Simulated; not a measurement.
## Simulated STM of 1T-TiS2, 3 layers, AA

What would an STM show on 1T-TiS2, 3 layers, AA at several biases?

Method: plane-wave DFT, r2SCAN-D4, built-in PAW, in the first sound run; inputs show where later runs differ.

**1. Starting point**

The cell holds 9 atoms: 6 S and 3 Ti. Its edges and angles: a = 3.410 Å, b = 3.410 Å, c = 61.642 Å, α = 90.0°, β = 90.0°, γ = 120.0°. Vacuum lies along c.

Structure file:

```cif
data_structure
_symmetry_space_group_name_H-M 'P 1'
_symmetry_Int_Tables_number 1
_cell_length_a 3.4100
_cell_length_b 3.4100
_cell_length_c 61.6416
_cell_angle_alpha 90.000
_cell_angle_beta 90.000
_cell_angle_gamma 120.000
_cell_volume 620.75
loop_
_atom_site_label
_atom_site_type_symbol
_atom_site_fract_x
_atom_site_fract_y
_atom_site_fract_z
_atom_site_occupancy
S1 S 0.66667 0.33333 0.37556 1
Ti2 Ti 0.00000 0.00000 0.40082 1
S3 S 0.33333 0.66667 0.42607 1
S4 S 0.66667 0.33333 0.47474 1
Ti5 Ti 0.00000 0.00000 0.50000 1
S6 S 0.33333 0.66667 0.52526 1
S7 S 0.66667 0.33333 0.57393 1
Ti8 Ti 0.00000 0.00000 0.59918 1
S9 S 0.33333 0.66667 0.62444 1
```

**2. Relaxing the slab**

The starting cell is a guess, so the in-plane lattice and the atoms are relaxed first, with the slab cut off from its images along the normal.

input.yaml

```yaml
crystal:
  lattice:
    - [3.41, 0.0, 0.0]
    - [-1.705, 2.9531466269, 0.0]
    - [0.0, 0.0, 61.6416486778]
  atoms:
    - { symbol: S, position: [0.6666666667, 0.3333333333, 0.3755577681] }
    - { symbol: Ti, position: [0.0, 0.0, 0.4008157143] }
    - { symbol: S, position: [0.3333333333, 0.6666666667, 0.4260736605] }
    - { symbol: S, position: [0.6666666667, 0.3333333333, 0.4747420538] }
    - { symbol: Ti, position: [0.0, 0.0, 0.5] }
    - { symbol: S, position: [0.3333333333, 0.6666666667, 0.5252579462] }
    - { symbol: S, position: [0.6666666667, 0.3333333333, 0.5739263395] }
    - { symbol: Ti, position: [0.0, 0.0, 0.5991842857] }
    - { symbol: S, position: [0.3333333333, 0.6666666667, 0.6244422319] }
  periodic: [true, true, false]
kpoints:
  mp_grid: { grid: [9, 9, 1] }
hamiltonian:
  xc: r2scan
  dispersion: d4
scf:
  occupations: { method: fermi_dirac, width: 0.05 }
  convergence: { dr2_threshold: 1.0e-09 }
relax:
  f_tol: 0.015
  max_steps: 90
  cell: {}
output:
  write_potential: true
  write_density: true
  volumetric_format: npy
```

Command:

```console
$ dft run input.yaml --threads 4 --pin off --max-ram 6144MiB --backend cpu --events-out ev --progress --plain --runs-dir out
```

Numbers of over 12 decimals in the logs are rounded to 6 here.

Log:

```text
Warning: relax.cell: scf.convergence.dr2_threshold = 1e-9 eV is looser than the 1.40143441349e-10 eV advised for a relaxation that steers and ends on the stress (1e-10 eV for each atom of the cell: 9, times the square of relax.cell.stress_2d_tol = 0.05 N/m over 25.3 Å (the atoms' height at the walk's start and 5 Å past either face), 1.973e-2 GPa, over a crystal's default 0.05). What an SCF threshold leaves in a stress goes as its square root, and in the free energy as the threshold itself, and one threshold admits the most on a small cell: [figures from the program's tests cut] Set scf.convergence.dr2_threshold to 1.40143441349e-10 eV or tighter. [rest of the remark cut]
Engine: dft, aarch64-unknown-linux-gnu
Pseudopotentials: kind: paw
Pseudopotential: S, paw, valence charge 6, recommended cutoff 500 eV (meta_gga), S.paw
Pseudopotential: Ti, paw, valence charge 12, recommended cutoff 500 eV (meta_gga), Ti.paw
Functional definition: r2SCAN
  parameter k0 = 0.174
  parameter k1 = 0.065
  parameter a1 = 4.9479
  exchange = r2scan_x(k0 = k0, k1 = k1, a1 = a1)
  correlation = r2scan_c
Crystal: 9 atoms, lattice volume = 620.746 Å³
Basis set: ecut = 500 eV, 15837 PW (Γ), exchange–correlation on 100×100×1800 points (64 copies of the dense FFT grid, shifted against one another)
Bands: 45, of which v1, the nominal top of the filled ones, is band 36 counted from 1 (35 counted from 0)
Symmetry: 12 space group operations
Space group: P-3m1 (ITA 164), of the structure as read, at distance tolerance 8.5e-5 Å
k-points: 12 of 81
Non-local potential: S, projectors of the file, l = 0: 2, l = 1: 2, l = 2: 2
Non-local potential: Ti, projectors of the file, l = 0: 3, l = 1: 2, l = 2: 3, l = 3: 1
PAW form: soft (Blöchl's): semilocal exchange-correlation on the pseudo side does not see the compensation charge
PAW frozen core: S, regenerated for the run's functional (the file was generated under x = pbe(κ = 0.804, μ = 0.219515), c = pbe(β = 0.066725))
PAW frozen core: Ti, regenerated for the run's functional (the file was generated under x = pbe(κ = 0.804, μ = 0.219515), c = pbe(β = 0.066725))
PAW one-centre angular grid: S, 302 points (default); XC on 160 Gauss nodes
PAW one-centre angular grid: Ti, 590 points (default); XC on 160 Gauss nodes
Initial density: superposition of atomic densities (neutral atoms: chi_scale 0, normalization atom), corrected by the library's trained network
Initial wavefunctions: pseudopotential atomic-orbital guess
Functional: x = r2scan, c = r2scan; τ floored in thin density (d = 2e-4 eV/Å³)
SCF iter   1: F=—  HF=-12961.560777 eV  |F-HF|=—  |Δ(HF+E_count)|=         —  Δρ=1.23e-2  dr2=1.84e0  dr2_τ=1.29e-1  ethr=1.77e-3  ⟨swp⟩=9.5  Hψ=3037  notcnv=0
preconditioner: auto → LDOS  [insulator: Δε(μ)=0.136 eV  Ē_g=6.958 eV  σ=0.050 eV  W_gap=0.55  n_scr=36 (ndim 8)  ℏωp=10.3 eV  f_vac=0.692  D(μ)=0.84/eV (n_scr^D=8)  ε∞_Penn≈3.2  β→1.0]
SCF iter   2: F=—  HF=-12964.586071 eV  |F-HF|=—  |Δ(HF+E_count)|=    3.03e0  Δρ=5.47e-2  dr2=4.13e1  dr2_τ=1.12e0  ethr=1.77e-3  ⟨swp⟩=4.9  Hψ=1437  notcnv=0  defer=18  recentre
SCF iter   3: F=—  HF=-12961.509157 eV  |F-HF|=—  |Δ(HF+E_count)|=    3.08e0  Δρ=5.17e-3  dr2=3.31e-1  dr2_τ=2.82e-3  ethr=1.77e-3  ⟨swp⟩=5.2  Hψ=1649  notcnv=0  defer=5
SCF iter   4: F=—  HF=-12961.480426 eV  |F-HF|=—  |Δ(HF+E_count)|=   2.87e-2  Δρ=1.14e-3  dr2=1.50e-2  dr2_τ=6.45e-4  ethr=4.60e-4  ⟨swp⟩=3.2  Hψ=964  notcnv=0  defer=8
SCF iter   5: F=—  HF=-12961.480293 eV  |F-HF|=—  |Δ(HF+E_count)|=   1.34e-4  Δρ=6.46e-4  dr2=6.48e-3  dr2_τ=1.23e-4  ethr=2.08e-5  ⟨swp⟩=3.3  Hψ=1184  notcnv=0  defer=8
SCF iter   6: F=—  HF=-12961.479756 eV  |F-HF|=—  |Δ(HF+E_count)|=   5.36e-4  Δρ=2.44e-4  dr2=8.38e-4  dr2_τ=1.94e-5  ethr=9.01e-6  ⟨swp⟩=2.3  Hψ=714  notcnv=0  defer=8
SCF iter   7: F=—  HF=-12961.479728 eV  |F-HF|=—  |Δ(HF+E_count)|=   2.78e-5  Δρ=3.46e-5  dr2=1.49e-5  dr2_τ=7.33e-7  ethr=1.16e-6  ⟨swp⟩=2.9  Hψ=991  notcnv=0  defer=7
SCF iter   8: F=—  HF=-12961.479723 eV  |F-HF|=—  |Δ(HF+E_count)|=   5.83e-6  Δρ=1.38e-5  dr2=2.21e-6  dr2_τ=8.36e-8  ethr=2.07e-8  ⟨swp⟩=3.0  Hψ=1151  notcnv=0  defer=7
SCF iter   9: F=—  HF=-12961.479797 eV  |F-HF|=—  |Δ(HF+E_count)|=   7.48e-5  Δρ=8.43e-6  dr2=1.16e-6  dr2_τ=2.41e-8  ethr=3.07e-9  ⟨swp⟩=2.6  Hψ=962  notcnv=0  defer=7
SCF iter  10: F=—  HF=-12961.479797 eV  |F-HF|=—  |Δ(HF+E_count)|=   2.08e-8  Δρ=1.05e-6  dr2=1.86e-8  dr2_τ=6.94e-10  ethr=1.61e-9  ⟨swp⟩=2.9  Hψ=818  notcnv=0  defer=7
SCF iter  11: F=-12961.479797 eV  HF=-12961.479797 eV  |F-HF|=1.65e-9  |Δ(HF+E_count)|=   4.22e-9  Δρ=3.93e-7  dr2=7.46e-10  dr2_τ=8.74e-11  ethr=1.39e-12  ⟨swp⟩=10.8  Hψ=5062  notcnv=0
SCF 1 converged in 11 iterations: F = -12961.479797 eV  dr2 = 7.46e-10
  greatest PAW one-centre occupation: 0.999 electrons in one spin orbital (limit 2), on the Ti atom at site 4 (counted from 0), in its partial waves of l = 1
relax step   1: F+E_penalty+E_count = -12961.47979734 eV  Δ(F+E_penalty+E_count) = +0.000e0 eV  max|allowed force component| = 1.770e0 eV/Å  Δτ_max = 0.0000 Å  P = -10.123 N/m  Ω = 620.746 Å³  fix = [c, alpha, beta]  reactions: c -0.000 N/m  (11 SCF iters, accepted)
Crystal: 9 atoms, lattice volume = 629.173 Å³
Basis set: ecut = 500 eV, 16065 PW (Γ), exchange–correlation on 100×100×1800 points (64 copies of the dense FFT grid, shifted against one another)
Initial density: handed on by an earlier stage of this run
Initial wavefunctions: those handed on with the density
iter 1 solved again at ethr=1.23e-3 eV; its pass at ethr=3.10e-3 eV (dr2=8.82e-1 eV) is discarded
SCF iter   1: F=—  HF=-12961.695413 eV  |F-HF|=—  |Δ(HF+E_count)|=         —  Δρ=7.37e-3  dr2=9.53e-1  dr2_τ=8.16e-1  ethr=1.23e-3  ⟨swp⟩=1.9  Hψ=3401  notcnv=0
preconditioner: auto → LDOS  [insulator: Δε(μ)=0.282 eV  Ē_g=6.780 eV  σ=0.050 eV  W_gap=0.88  n_scr=36 (ndim 8)  ℏωp=10.3 eV  f_vac=0.700  D(μ)=0.34/eV (n_scr^D=6)  ε∞_Penn≈3.3  β→1.0]
SCF iter   2: F=—  HF=-12963.163020 eV  |F-HF|=—  |Δ(HF+E_count)|=    1.47e0  Δρ=1.73e-2  dr2=5.65e0  dr2_τ=1.34e-1  ethr=1.23e-3  ⟨swp⟩=5.2  Hψ=1491  notcnv=0  recentre
preconditioner: auto → Resta (q_TF=auto, 1.901 Å⁻¹)  ε∞=2.9  [insulator: Δε(μ)=0.916 eV  Ē_g=7.512 eV  σ=0.050 eV  W_gap=1.00  n_scr=36 (ndim 8)  ℏωp=10.3 eV  f_vac=0.699  D(μ)=0.00/eV (n_scr^D=0)  ε∞_Penn≈2.9  vacuum switching on, ρ_ref=4.1e-3 e/Å³  β→0.5]
SCF iter   3: F=—  HF=-12962.224575 eV  |F-HF|=—  |Δ(HF+E_count)|=   9.38e-1  Δρ=2.12e-3  dr2=2.11e-2  dr2_τ=9.06e-4  ethr=1.23e-3  ⟨swp⟩=3.9  Hψ=1280  notcnv=0  defer=14
[...]
SCF iter  11: F=—  HF=-12962.316505 eV  |F-HF|=—  |Δ(HF+E_count)|=   7.10e-9  Δρ=8.75e-7  dr2=3.87e-9  dr2_τ=3.35e-10  ethr=2.07e-11  ⟨swp⟩=3.2  Hψ=1178  notcnv=0  defer=8
SCF iter  12: F=—  HF=-12962.316505 eV  |F-HF|=—  |Δ(HF+E_count)|=   1.26e-9  Δρ=2.41e-7  dr2=1.33e-9  dr2_τ=3.32e-11  ethr=5.38e-12  ⟨swp⟩=3.0  Hψ=987  notcnv=0  defer=8
SCF iter  13: F=-12962.316505 eV  HF=-12962.316505 eV  |F-HF|=4.73e-10  |Δ(HF+E_count)|=  2.00e-11  Δρ=1.38e-7  dr2=1.87e-10  dr2_τ=8.82e-12  ethr=1.39e-12  ⟨swp⟩=10.6  Hψ=3652  notcnv=0
SCF 3 converged in 13 iterations: F = -12962.316505 eV  dr2 = 1.87e-10
relax step   3: F+E_penalty+E_count = -12962.31650502 eV  Δ(F+E_penalty+E_count) = -8.463e-2 eV  max|allowed force component| = 5.380e-2 eV/Å  Δτ_max = 0.1931 Å  P = -0.757 N/m  Ω = 623.515 Å³  energy of the carried Pulay correction = -2.022e-4 eV  fix = [c, alpha, beta]  reactions: c -0.000 N/m  (13 SCF iters, accepted)
[...]
relax step   4: F+E_penalty+E_count = -12962.32605916 eV  Δ(F+E_penalty+E_count) = -9.554e-3 eV  max|allowed force component| = 6.072e-2 eV/Å  Δτ_max = 0.1767 Å  P = +0.001 N/m  Ω = 621.335 Å³  energy of the carried Pulay correction = -4.313e-5 eV  fix = [c, alpha, beta]  reactions: c +0.000 N/m  (13 SCF iters, accepted)
[...]
relax step   5: F+E_penalty+E_count = -12962.32662139 eV  Δ(F+E_penalty+E_count) = -5.622e-4 eV  max|allowed force component| = 5.847e-3 eV/Å  Δτ_max = 0.0170 Å  P = +0.037 N/m  Ω = 622.214 Å³  energy of the carried Pulay correction = -1.073e-4 eV  fix = [c, alpha, beta]  reactions: c +0.000 N/m  (10 SCF iters, accepted)
Initial wavefunctions: pseudopotential atomic-orbital guess (no wavefunctions were taken with the density)
iter 1 solved again at ethr=1.81e-7 eV; its pass at ethr=3.10e-3 eV (dr2=1.30e-4 eV) is discarded
SCF iter   1: F=—  HF=-12962.326512 eV  |F-HF|=—  |Δ(HF+E_count)|=         —  Δρ=9.47e-6  dr2=1.57e-8  dr2_τ=2.67e-8  ethr=1.81e-7  ⟨swp⟩=5.7  Hψ=5396  notcnv=0
eigensolver tolerance schedule: the retry pair's looser diagonalisation over-reported the residual by 8311.29 of it (diagonalisation noise at 0.94 of the residual, at the tolerance the schedule requests for it); recorded, not acted on — ethr = c·dr2/N_el stays at c = 1.0e-1
preconditioner: auto → LDOS  [insulator: Δε(μ)=0.240 eV  Ē_g=6.930 eV  σ=0.050 eV  W_gap=0.82  n_scr=36 (ndim 8)  ℏωp=10.3 eV  f_vac=0.707  D(μ)=0.38/eV (n_scr^D=6)  ε∞_Penn≈3.2  β→1.0]
SCF iter   2: F=—  HF=-12962.326723 eV  |F-HF|=—  |Δ(HF+E_count)|=   2.11e-4  Δρ=1.12e-6  dr2=1.83e-8  dr2_τ=5.88e-10  ethr=2.18e-11  ⟨swp⟩=6.7  Hψ=2365  notcnv=0
SCF iter   3: F=—  HF=-12962.326723 eV  |F-HF|=—  |Δ(HF+E_count)|=   4.29e-8  Δρ=1.47e-6  dr2=4.35e-8  dr2_τ=8.23e-10  ethr=2.18e-11  ⟨swp⟩=3.3  Hψ=1009  notcnv=0  recentre
SCF iter   4: F=—  HF=-12962.326723 eV  |F-HF|=—  |Δ(HF+E_count)|=   5.08e-8  Δρ=5.43e-7  dr2=3.61e-9  dr2_τ=8.19e-11  ethr=2.18e-11  ⟨swp⟩=3.0  Hψ=905  notcnv=0
SCF iter   5: F=-12962.326723 eV  HF=-12962.326723 eV  |F-HF|=1.92e-8  |Δ(HF+E_count)|=   3.59e-8  Δρ=1.15e-7  dr2=1.49e-10  dr2_τ=5.21e-12  ethr=1.39e-12  ⟨swp⟩=12.3  Hψ=4701  notcnv=0
SCF 6 converged in 5 iterations: F = -12962.326723 eV  dr2 = 1.49e-10
relax step   6: F+E_penalty+E_count = -12962.32672300 eV  Δ(F+E_penalty+E_count) = -1.016e-4 eV  max|allowed force component| = 5.850e-3 eV/Å  Δτ_max = 0.0000 Å  P = +0.033 N/m  Ω = 622.214 Å³  fix = [c, alpha, beta]  reactions: c +0.000 N/m  stress off target by 3.34e-2 N/m on what of the cell is left free  SCF on the basis re-selected at this cell (its energy is not comparable with the rows above)  (5 SCF iters)
basis re-selected at this cell: Δ(F+E_penalty+E_count) = -1.016e-4 eV, ΔP = -0.004 N/m vs the last step (what re-selecting the basis moved, of the pressure what is left beyond the Pulay correction that the steps carried, after the strain that the cell walked since its last selection, with what the two solves' SCF thresholds leave and, on support functions, any second-order correction that the steps lacked; it is no m [...]
WARN: The output density's exchange-correlation potential varies sharply where the density is thin. Do not read a vacuum level from v_tot or v_xc, or from such a field of the output density. On a cell that repeats whose density bears no net charge and no dipole along the vacuum's axis use v_es (v_loc + v_h of the components); under efield.dipole_correction with no amplitude use v_es + v_field, which holds any externa [...]
SCF converged after 5 iterations
Free energy (F): -12962.326723 eV
Harris-Foulkes:  -12962.326723 eV  (|F-HF|=1.92e-8)
Internal energy: -12962.322691 eV  (E = F + TS)
E sigma→0 (E₀):  -12962.324707 eV
Entropy (-TS):   -0.004032 eV (-0.448 meV/atom)
Fermi energy:    -5.984641 eV
--- Per-component energies (eV) ---
  E_band       = -1695.104832
  E_kinetic    = 1456.135107
  E_local      = -460178.961071  (includes V_loc(G=0)·N_el)
  E_nonlocal   = 184.144269
  E_hartree    = 229160.949273
  E_xc         = -832.428534
  E_vxc        = -969.495050  (∫ρ·V_xc dr)
  E_paw        = -6822.445392  (= ΣΔE_a)
  E_vpaw       = -562.937397  (= ΣTr[D̂ρ^β])
  E_aug_tail   = 0.000282  (compensation charges beyond the density's cutoff)
  E_vtau       = 54.111008  (kinetic-family band-sum trace: ∫τ·v_τ [+ j·A + Jᵃ·Aᵃ] dr)
  E_ewald      = 224072.569712
  E_disp       = -0.867364  (pairwise vdW)
  E_core_change = -1.418972  (= ΣΔE_core)
  E_smearing   = -0.004032  (= −TS)
  E_closure    = 0.000000  (closes the sum)
  Σ components = -12962.326723   (vs F -12962.326723, Δ=0.00e0)
--- Forces (eV/Å), atoms counted from 1 ---
  atom   1  S      0.00000000     0.00000000    -0.00244382
  atom   2  Ti     0.00000000    -0.00000000     0.00584967
  atom   3  S      0.00000000    -0.00000000    -0.00130750
  atom   4  S      0.00000000     0.00000000    -0.00102400
  atom   5  Ti     0.00000000     0.00000000     0.00000000
  atom   6  S      0.00000000    -0.00000000     0.00102400
  atom   7  S     -0.00000000     0.00000000     0.00130750
  atom   8  Ti     0.00000000     0.00000000    -0.00584967
  atom   9  S      0.00000000    -0.00000000     0.00244382
  max |Σ_I F_I| component: 5.78e-19 eV/Å
--- 2D stress c σ (N/m, compression-positive) ---
        0.033435      -0.000000       0.000000
        0.000000       0.033435       0.000000
        0.000000       0.000000       0.000000
  P = ½ c Tr σ = 0.0334 N/m
--- Band table (eV; the first three rows and the last of 12) ---
  k-point 0: bands = [... 32 lower, -6.1176, -6.1176, -6.0826, -6.0826, -5.4669, -5.4669, -5.4607, -5.4607, ... 5 higher]
  k-point 1: bands = [... 32 lower, -6.7238, -6.6612, -6.6200, -6.5266, -5.2764, -5.2680, -5.2605, -4.9524, ... 5 higher]
  k-point 2: bands = [... 32 lower, -7.2572, -7.2070, -7.0239, -6.7056, -5.4474, -5.3979, -5.3591, -4.4868, ... 5 higher]
  k-point 11: bands = [... 32 lower, -8.5884, -8.5884, -8.4749, -8.4749, -4.7504, -4.7389, -4.7347, -4.3280, ... 5 higher]
  the weakly bound empty levels are not read free of the cell's end (no_gap_told)
--- Relaxed structure (5 steps of the walk, 5 accepted, 1 SCFs on fresh bases) ---
  F+E_penalty+E_count = -12962.32672300 eV   max|allowed force component| = 5.850e-3 eV/Å   (the final SCF, on the basis selected at the relaxed cell)
  cell:  # Å, volume = 622.2143 Å³
    - [3.414032, 0.0, 0]
    - [-1.707016, 2.956638, 0]
    - [0, 0, 61.6416486778]
  atoms:
    - { symbol: S, position: [0.666667, 0.333333, 0.383119] }
    - { symbol: Ti, position: [0, 0, 0.405908] }
    - { symbol: S, position: [0.333333, 0.666667, 0.428649] }
    - { symbol: S, position: [0.666667, 0.333333, 0.477249] }
    - { symbol: Ti, position: [0, 0, 0.5] }
    - { symbol: S, position: [0.333333, 0.666667, 0.522751] }
    - { symbol: S, position: [0.666667, 0.333333, 0.571351] }
    - { symbol: Ti, position: [0, 0, 0.594092] }
    - { symbol: S, position: [0.333333, 0.666667, 0.616881] }
```

It took 3.2 min on 4 threads of Arm Neoverse N1, shared host; peak memory 2.3 GiB; 12 min of CPU time.

The steps of the relaxation:

| step | energy less that of the first step (eV) | largest force component (eV/Å) | volume (Å³) |
| --- | --- | --- | --- |
| 1 | 0.0000 | 1.7696 | 620.75 |
| 2 | -0.7521 | 0.5441 | 629.17 |
| 3 | -0.8367 | 0.0538 | 623.52 |
| 4 | -0.8463 | 0.0607 | 621.34 |
| 5 | -0.8468 | 0.0058 | 622.21 |
| 6* | -0.8469 | 0.0059 | 622.21 |

Relaxation steps marked * repeat the geometry before them on a plane-wave basis chosen anew for their cell, so energy and pressure can jump there.

Forces are held to the 12 operations that the run works with; a distortion that breaks them can't arise in this run.

| cell as run | before | after | change |
| --- | --- | --- | --- |
| a (Å) | 3.410 | 3.414 | +0.1 % |
| b (Å) | 3.410 | 3.414 | +0.1 % |

The atoms that moved most (Å, along periodic axes as changes of fractional coordinates times the final cell, across vacuum about the mean position):

| atom | dx | dy | dz | length |
| --- | --- | --- | --- | --- |
| S9 | 0.000 | 0.000 | -0.466 | 0.466 |
| S1 | 0.000 | 0.000 | 0.466 | 0.466 |
| Ti8 | 0.000 | 0.000 | -0.314 | 0.314 |
| Ti2 | 0.000 | 0.000 | 0.314 | 0.314 |
| S7 | 0.000 | 0.000 | -0.159 | 0.159 |
| S3 | 0.000 | 0.000 | 0.159 | 0.159 |
| S6 | 0.000 | 0.000 | -0.155 | 0.155 |
| S4 | 0.000 | 0.000 | 0.155 | 0.155 |

This step gave:

| Item | Value |
| --- | --- |
| energy at zero smearing | -12962.3247 eV |

The lattice constant a goes from 3.410 to 3.414 Å.

(Part 1 of 3 ends here.)

[Logs are printed without paths, hosts, clocks, repeated set-up lines and the standing remarks that a program may print on its own settings, such as how far it seeks lower states.]

[Hosts, paths, dates, database ids (printed as entryN), source tags and the programs' standing remarks are cut or masked in the printed files.]
